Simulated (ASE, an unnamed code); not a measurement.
# Molecular dynamics of random fluorite-type alloy of CaF2 and CdF2 (96 atoms)

How do the atoms of random fluorite-type alloy of CaF2 and CdF2 (96 atoms) move, and what local order do they keep?

Main program and level: unnamed code; Kohn-Sham DFT, PBE, PAW (set soft_2), plane waves.

This is a report of a sequence of runs, with most program output left out.

### 1. Set-up

The cell holds 96 atoms: 28 Ca, 64 F and 4 Cd. Cell: a = 10.908 Å, b = 10.908 Å, c = 10.908 Å, α = 90.0°, β = 90.0°, γ = 90.0°. It derives from CaF2 (fluorite-type) and CdF2, repeated 2×2×2. Fluorite-type CaF2, 2 x 2 x 2 conventional cells, 4 of 32 Ca sites given to Cd at random (x = 0.125), lattice by Vegard's rule (a = 5.454 Å); every coordinate displaced by a Gaussian of 0.09 Å.

Before any run, some limits are plain. The host structure and its lattice constant were typed by rule, without a check against the phase diagram. The Brillouin zone is sampled at Γ only, in a cell whose shortest periodic width is 11 Å.

### 2. Dynamics started at 900 K

A Langevin thermostat couples each atom to a heat bath, at the price of damped dynamics. The time step is 1.0 fs.

input.yaml

```yaml
crystal:
  lattice:
    - [10.9078, 0.0, 0.0]
    - [0.0, 10.9078, 0.0]
    - [0.0, 0.0, 10.9078]
  atoms:
    - { symbol: Ca, position: [0.99783, 0.99579, 0.99435] }
    - { symbol: F, position: [0.12149, 0.12206, 0.12149] }
    - { symbol: F, position: [0.36891, 0.37627, 0.37206] }
    - { symbol: Ca, position: [0.99107, 0.24036, 0.23879] }
    - { symbol: F, position: [0.14016, 0.37774, 0.38027] }
    - { symbol: F, position: [0.36476, 0.1243, 0.14666] }
    - { symbol: Ca, position: [0.25046, 0.00269, 0.24396] }
    - { symbol: F, position: [0.39038, 0.1281, 0.3625] }
    - { symbol: F, position: [0.12033, 0.38617, 0.1299] }
    - { symbol: Ca, position: [0.25598, 0.24726, 0.98745] }
    - { symbol: F, position: [0.36769, 0.36032, 0.12771] }
    - { symbol: F, position: [0.11484, 0.11492, 0.37951] }
    - { symbol: Ca, position: [0.00576, 0.01053, 0.50083] }
    - { symbol: F, position: [0.13184, 0.1279, 0.62748] }
    - { symbol: F, position: [0.36187, 0.36522, 0.88158] }
    - { symbol: Ca, position: [0.00687, 0.24084, 0.76357] }
    - { symbol: F, position: [0.11577, 0.36651, 0.87479] }
    - { symbol: F, position: [0.37137, 0.11478, 0.62486] }
    - { symbol: Ca, position: [0.2495, 0.01201, 0.75574] }
    - { symbol: F, position: [0.37975, 0.11988, 0.87971] }
    - { symbol: F, position: [0.13227, 0.37534, 0.62427] }
    - { symbol: Ca, position: [0.24369, 0.25465, 0.50402] }
    - { symbol: F, position: [0.36792, 0.37833, 0.62572] }
    - { symbol: F, position: [0.12785, 0.11574, 0.88739] }
    - { symbol: Ca, position: [0.99983, 0.50107, 0.99978] }
    - { symbol: F, position: [0.13424, 0.62655, 0.12432] }
    - { symbol: F, position: [0.36602, 0.87568, 0.38023] }
    - { symbol: Ca, position: [0.00969, 0.74152, 0.26107] }
    - { symbol: F, position: [0.12277, 0.87318, 0.35773] }
    - { symbol: F, position: [0.36549, 0.61169, 0.12315] }
    - { symbol: Ca, position: [0.2447, 0.505, 0.24595] }
    - { symbol: F, position: [0.36754, 0.62878, 0.37719] }
    - { symbol: F, position: [0.12423, 0.88928, 0.1138] }
    - { symbol: Ca, position: [0.25768, 0.75695, 0.99985] }
    - { symbol: F, position: [0.36846, 0.86658, 0.11473] }
    - { symbol: F, position: [0.1149, 0.64786, 0.36897] }
    - { symbol: Cd, position: [0.00283, 0.49255, 0.49128] }
    - { symbol: F, position: [0.13206, 0.62357, 0.61966] }
    - { symbol: F, position: [0.37563, 0.85958, 0.88015] }
    - { symbol: Cd, position: [0.99788, 0.74324, 0.75953] }
    - { symbol: F, position: [0.13079, 0.87736, 0.86097] }
    - { symbol: F, position: [0.38578, 0.63716, 0.61783] }
    - { symbol: Ca, position: [0.24977, 0.50075, 0.74199] }
    - { symbol: F, position: [0.37553, 0.63608, 0.8702] }
    - { symbol: F, position: [0.13788, 0.88335, 0.62396] }
    - { symbol: Ca, position: [0.25376, 0.75571, 0.49463] }
    - { symbol: F, position: [0.3723, 0.88184, 0.63619] }
    - { symbol: F, position: [0.11471, 0.61308, 0.87494] }
    - { symbol: Ca, position: [0.49672, 0.00657, 0.99869] }
    - { symbol: F, position: [0.62038, 0.12588, 0.12758] }
    - { symbol: F, position: [0.87142, 0.3978, 0.36871] }
    - { symbol: Ca, position: [0.49964, 0.24062, 0.25279] }
    - { symbol: F, position: [0.6209, 0.36886, 0.37544] }
    - { symbol: F, position: [0.87635, 0.12553, 0.13094] }
    - { symbol: Ca, position: [0.7439, 0.99808, 0.24214] }
    - { symbol: F, position: [0.86029, 0.12216, 0.37714] }
    - { symbol: F, position: [0.63177, 0.37305, 0.12572] }
    - { symbol: Ca, position: [0.74971, 0.23658, 0.99846] }
    - { symbol: F, position: [0.87485, 0.36182, 0.11669] }
    - { symbol: F, position: [0.61241, 0.12314, 0.36815] }
    - { symbol: Ca, position: [0.49618, 0.99812, 0.50349] }
    - { symbol: F, position: [0.61603, 0.10347, 0.63734] }
    - { symbol: F, position: [0.8781, 0.36122, 0.89008] }
    - { symbol: Ca, position: [0.50771, 0.23959, 0.73421] }
    - { symbol: F, position: [0.63756, 0.36723, 0.87617] }
    - { symbol: F, position: [0.87734, 0.12511, 0.62402] }
    - { symbol: Ca, position: [0.74702, 0.99731, 0.74834] }
    - { symbol: F, position: [0.87416, 0.13199, 0.87111] }
    - { symbol: F, position: [0.61048, 0.36497, 0.63054] }
    - { symbol: Ca, position: [0.74847, 0.2602, 0.48453] }
    - { symbol: F, position: [0.8871, 0.35933, 0.62495] }
    - { symbol: F, position: [0.62557, 0.12225, 0.86559] }
    - { symbol: Cd, position: [0.50322, 0.50059, 0.99208] }
    - { symbol: F, position: [0.62596, 0.60881, 0.14379] }
    - { symbol: F, position: [0.86593, 0.86141, 0.37674] }
    - { symbol: Ca, position: [0.50157, 0.74964, 0.2424] }
    - { symbol: F, position: [0.64157, 0.88359, 0.38453] }
    - { symbol: F, position: [0.86694, 0.62233, 0.13263] }
    [... 12 atom lines left out ...]
    - { symbol: Ca, position: [0.75942, 0.50497, 0.75304] }
    - { symbol: F, position: [0.86935, 0.62683, 0.88031] }
    - { symbol: F, position: [0.62566, 0.88555, 0.61252] }
    - { symbol: Ca, position: [0.75454, 0.75079, 0.49065] }
    - { symbol: F, position: [0.87039, 0.87526, 0.6224] }
    - { symbol: F, position: [0.62959, 0.61927, 0.87473] }
kpoints:
  mp_grid: { grid: [1, 1, 1] }
hamiltonian:
  xc: pbe
scf:
  occupations: { method: fermi_dirac, width: 0.078 }
output:
  forces: true
  stress: true
md:
  timestep: 1.0
  n_steps: 63
  ensemble: nvt_langevin
  temperature: 900
  initial_velocities: maxwell_boltzmann
  seed: 2796
```

The run is started by

```sh
dft run input.yaml --threads 4 --pin off --max-ram 8192MiB --backend cpu --events-out ev --progress --plain --runs-dir out
```

Wall time 15 min (4 threads of Arm Neoverse V2, shared host); peak memory 2.1 GiB.

The program notes that the SCF threshold is loose for the stress and it switched symmetry off.

Rows from the run:

| time (fs) | T (K) | potential (meV/atom) |
| --- | --- | --- |
| 0.0 | 891 | 0.0 |
| 4.0 | 871 | -0.6 |
| 8.0 | 843 | -3.0 |
| 13.0 | 849 | -7.0 |
| 17.0 | 898 | -8.4 |
| 21.0 | 883 | -5.9 |
| 25.0 | 775 | 0.7 |
| 29.0 | 685 | 9.9 |
| 34.0 | 593 | 19.6 |
| 38.0 | 606 | 24.3 |
| 42.0 | 586 | 26.0 |
| 46.0 | 609 | 25.4 |
| 50.0 | 657 | 23.6 |
| 55.0 | 698 | 21.7 |
| 59.0 | 703 | 20.7 |
| 63.0 | 698 | 18.8 |

Mean square displacement from the first frame to the last: Ca 0.058 Å², F 0.12 Å², Cd 0.032 Å².

The mean square displacement by time lag:

| time lag (fs) | Ca (Å²) | Cd (Å²) | F (Å²) |
| --- | --- | --- | --- |
| 1.0 | 3.5e-5 | 1.3e-5 | 1.1e-4 |
| 2.0 | 1.4e-4 | 5.0e-5 | 4.2e-4 |
| 3.0 | 3.1e-4 | 1.1e-4 | 9.5e-4 |
| 4.0 | 5.6e-4 | 1.9e-4 | 0.00168 |
| 7.0 | 0.00166 | 5.8e-4 | 0.00501 |
| 8.0 | 0.00216 | 7.5e-4 | 0.00649 |
| 10.0 | 0.00331 | 0.00115 | 0.00994 |
| 11.0 | 0.00397 | 0.00138 | 0.0119 |
| 12.0 | 0.00469 | 0.00163 | 0.0140 |
| 13.0 | 0.00545 | 0.00190 | 0.0162 |
| 15.0 | 0.00712 | 0.00249 | 0.0210 |
| 17.0 | 0.00896 | 0.00316 | 0.0262 |
| 19.0 | 0.0110 | 0.00391 | 0.0318 |
| 20.0 | 0.0120 | 0.00431 | 0.0346 |
| 21.0 | 0.0131 | 0.00473 | 0.0375 |
| 22.0 | 0.0142 | 0.00517 | 0.0404 |
| 24.0 | 0.0166 | 0.00610 | 0.0464 |
| 25.0 | 0.0178 | 0.00659 | 0.0493 |
| 28.0 | 0.0215 | 0.00817 | 0.0582 |
| 29.0 | 0.0227 | 0.00873 | 0.0611 |
| 30.0 | 0.0240 | 0.00930 | 0.0640 |
| 32.0 | 0.0266 | 0.0105 | 0.0696 |

Over the second half of 63 fs the temperature averages 644 K, rising from about 599 to 699 K (means over the first and last quarter of that half). From first frame to last F has the largest mean square displacement, 0.12 Å² at the end; the farthest move is 0.76 Å. The mean temperature of 644 K lies well off the 900 K of the input, so the thermostat hasn't yet brought the run to equilibrium. The run spans 0.06 ps, too short for its means to be equilibrium values.

### 3. Distances and neighbours late in the run

The g(r) is a mean over the second half; what follows it is taken at the last frame.

Density 3.57 g/cm³, 13.52 Å³ an atom.

Mean of 17 frames. Pair distribution functions g(r), in bins of 0.2 Å:

| r (Å) | total | F-F | F-Ca | F-Cd | Ca-Ca | Ca-Cd | Cd-Cd |
| --- | --- | --- | --- | --- | --- | --- | --- |
| 2.00 | 0.10 | 0.00 | 0.22 | 0.25 | 0.00 | 0.00 | 0.00 |
| 2.20 | 2.02 | 0.00 | 4.46 | 5.26 | 0.00 | 0.00 | 0.00 |
| 2.40 | 2.39 | 0.57 | 4.79 | 4.99 | 0.00 | 0.00 | 0.00 |
| 2.60 | 1.89 | 2.50 | 1.81 | 1.29 | 0.00 | 0.00 | 0.00 |
| 2.80 | 1.20 | 2.47 | 0.25 | 0.08 | 0.00 | 0.00 | 0.00 |
| 3.00 | 0.39 | 0.86 | 0.02 | 0.00 | 0.00 | 0.00 | 0.00 |
| 3.20 | 0.05 | 0.11 | 0.00 | 0.00 | 0.00 | 0.00 | 0.00 |
| 3.40 | 0.16 | 0.36 | 0.00 | 0.00 | 0.00 | 0.07 | 0.00 |
| 3.60 | 0.69 | 1.19 | 0.00 | 0.00 | 1.28 | 2.21 | 0.00 |
| 3.80 | 1.86 | 2.41 | 0.00 | 0.12 | 7.13 | 6.60 | 11.05 |
| 4.00 | 1.35 | 1.90 | 0.09 | 0.20 | 4.17 | 3.92 | 1.97 |
| 4.20 | 0.79 | 0.63 | 1.10 | 0.77 | 0.40 | 0.35 | 0.00 |
| 4.40 | 1.63 | 0.52 | 3.06 | 3.65 | 0.02 | 0.00 | 0.00 |
| 4.60 | 2.05 | 0.90 | 3.71 | 3.76 | 0.00 | 0.00 | 0.00 |
| 4.80 | 0.97 | 0.91 | 1.35 | 0.76 | 0.00 | 0.00 | 0.00 |
| 5.00 | 0.33 | 0.54 | 0.15 | 0.30 | 0.06 | 0.18 | 0.00 |
| 5.20 | 0.21 | 0.39 | 0.01 | 0.00 | 0.36 | 0.25 | 0.00 |
| 5.40 | 0.52 | 0.69 | 0.06 | 0.00 | 1.69 | 1.99 | 0.00 |
| 5.60 | 0.62 | 0.63 | 0.51 | 0.58 | 0.92 | 1.16 | 0.00 |
| 5.80 | 1.23 | 0.95 | 1.79 | 1.84 | 0.15 | 0.03 | 0.00 |
| 6.00 | 1.72 | 1.79 | 2.08 | 2.08 | 0.00 | 0.10 | 0.00 |
| 6.20 | 1.19 | 1.79 | 0.88 | 0.84 | 0.05 | 0.00 | 0.00 |
| 6.40 | 0.81 | 1.42 | 0.16 | 0.20 | 0.91 | 0.95 | 2.72 |
| 6.60 | 1.21 | 1.61 | 0.11 | 0.07 | 3.79 | 4.82 | 0.36 |
| 6.80 | 1.27 | 1.32 | 0.75 | 0.65 | 3.25 | 2.72 | 2.82 |
| 7.00 | 1.17 | 0.53 | 1.96 | 2.13 | 0.57 | 0.60 | 0.00 |
| 7.20 | 0.84 | 0.17 | 1.72 | 1.69 | 0.06 | 0.03 | 0.00 |
| 7.40 | 0.39 | 0.24 | 0.59 | 0.49 | 0.22 | 0.19 | 0.27 |

Bonds by pair of elements; cutoffs follow the first minimum of g(r), held within bounds set by covalent radii, and pairs that aren't listed don't count as bonded:

| pair A-B | cutoff (Å) | bonds | mean length (Å) | spread (Å) | shortest (Å) | B about A | A about B |
| --- | --- | --- | --- | --- | --- | --- | --- |
| F-Ca | 3.18 | 224 | 2.38 | 0.167 | 2.00 | 3.5 | 8 |
| F-Cd | 2.91 | 32 | 2.34 | 0.14 | 2.13 | 0.5 | 8 |

How many atoms have how many bonded neighbours:

| element | mean | 4 | 8 |
| --- | --- | --- | --- |
| Ca | 8 | 0 | 28 |
| Cd | 8 | 0 | 4 |
| F | 4 | 64 | 0 |

Bond angles, per cent of each kind in bins of 5°:

| angle (°) | F-Ca-F | Ca-F-Ca | F-Cd-F | Ca-F-Cd |
| --- | --- | --- | --- | --- |
| 55–60 | 0.6 | 0.0 | 0.9 | 0.0 |
| 60–65 | 4.9 | 0.0 | 3.6 | 0.0 |
| 65–70 | 15.2 | 0.0 | 8.9 | 0.0 |
| 70–75 | 13.4 | 0.0 | 25.0 | 0.0 |
| 75–80 | 7.1 | 0.0 | 4.5 | 0.0 |
| 80–85 | 1.5 | 0.0 | 0.0 | 0.0 |
| 85–90 | 0.1 | 0.0 | 0.0 | 0.0 |
| 90–95 | 0.9 | 1.4 | 0.0 | 0.0 |
| 95–100 | 2.0 | 6.5 | 0.0 | 3.6 |
| 100–105 | 8.3 | 20.4 | 10.7 | 21.4 |
| 105–110 | 11.7 | 27.6 | 10.7 | 21.4 |
| 110–115 | 12.4 | 27.2 | 17.0 | 36.9 |
| 115–120 | 5.4 | 9.5 | 3.6 | 13.1 |
| 120–125 | 1.5 | 6.5 | 0.9 | 3.6 |
| 125–130 | 0.6 | 1.0 | 0.0 | 0.0 |
| 130–135 | 0.0 | 0.0 | 0.0 | 0.0 |
| 135–140 | 0.0 | 0.0 | 0.0 | 0.0 |
| 140–145 | 0.0 | 0.0 | 0.0 | 0.0 |
| 145–150 | 0.0 | 0.0 | 0.0 | 0.0 |
| 150–155 | 0.0 | 0.0 | 0.0 | 0.0 |
| 155–160 | 0.1 | 0.0 | 0.0 | 0.0 |
| 160–165 | 0.8 | 0.0 | 0.9 | 0.0 |
| 165–170 | 4.2 | 0.0 | 0.9 | 0.0 |
| 170–175 | 6.1 | 0.0 | 8.9 | 0.0 |
| 175–180 | 3.1 | 0.0 | 3.6 | 0.0 |

Bond angles (no mean is given where the spread exceeds 20°):

| angle | count | mean (°) | spread (°) |
| --- | --- | --- | --- |
| F-Ca-F | 784 | - | - |
| Ca-F-Ca | 294 | 109 | 6.7 |
| F-Cd-F | 112 | - | - |
| Ca-F-Cd | 84 | 110 | 5.8 |
| Cd-F-Cd | 6 | 110 | 3.7 |

For some of the pairs, g(r) has its first main peak near 2.68 Å (F-F), 2.32 Å (F-Ca), 2.28 Å (F-Cd), 3.86 Å (Ca-Ca) and 3.82 Å (Ca-Cd). By these cutoffs all Ca atoms have 8, all Cd atoms have 8 and all F atoms have 4 bonded neighbours.

(Part 1 of 2 ends here.)

[Logs are printed without paths, hosts, clocks, repeated set-up lines and the standing remarks that a program may print on its own settings, such as how far it seeks lower states.]

[Hosts, paths, dates, database ids (printed as entryN), source tags and the programs' standing remarks are cut or masked in the printed files.]
